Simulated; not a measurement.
Entries from a set of simulations; values are calculated unless marked as measured.

## PtSe2 monolayer (2H): phonons and vibrational spectra

The cell holds 3 atoms: 1 Pt and 2 Se. Its edges and angles: a = 3.640 Å, b = 3.640 Å, c = 30.460 Å, α = 90.0°, β = 90.0°, γ = 120.0°. Vacuum lies along c.

```
method                                                  : DFT PBE, scalar-relativistic, plane waves, PAW
program                                                 : unnamed code
settings of one run                                     : cutoff 420 eV, 20×20×1 k-mesh, 4×4×1 q-mesh, Methfessel-Paxton occupations, smearing width 0.2 eV
cost                                                    : 5 runs, 41 min in all on 4 threads of Arm Neoverse V1, shared host (the runs of this entry)
notes                                                   : Values taken over the cell’s volume include its vacuum. The program’s warnings: symmetry narrowed by fft grid and vibrations at or below zero. With no gap, or one that is small against the smearing, the frequencies hang on the k mesh and the smearing, most of all near Kohn anomalies. In a sheet or slab the interpolated bending branch near Γ is rough, since the rotational sum rule isn’t imposed. Spin-orbit coupling is left out, which can matter for the heavy elements here. The starting cell was built on a prototype and not taken from a measurement. [rest of the remark cut]
space group after relaxation (within 0.01 Å)            : P-6m2
area per atom                                           : 3.83 Å²
electronic character                                    : no gap on this mesh
highest optical mode at the zone centre (no LO-TO term) : 191 cm⁻¹
lowest optical zone-centre mode                         : 102 cm⁻¹
lowest mode on the q mesh (acoustic modes at Γ apart)   : -36.6 cm⁻¹
highest frequency on the path or at a solved wavevector : 192 cm⁻¹
imaginary modes on the 4×4×1 q mesh                     : yes
```

Modes are clearly imaginary (beyond 10i cm⁻¹) at 1 of the 4 irreducible wavevectors, most at q = (0, 0.25, 0) (36.6i cm⁻¹), so this structure is not a minimum of the energy. The optical modes at Γ span 102 to 191 cm⁻¹.

[Logs are printed without paths, hosts, clocks, repeated set-up lines and the standing remarks that a program may print on its own settings, such as how far it seeks lower states.]

[Hosts, paths, dates, database ids (printed as entryN), source tags and the programs' standing remarks are cut or masked in the printed files.]
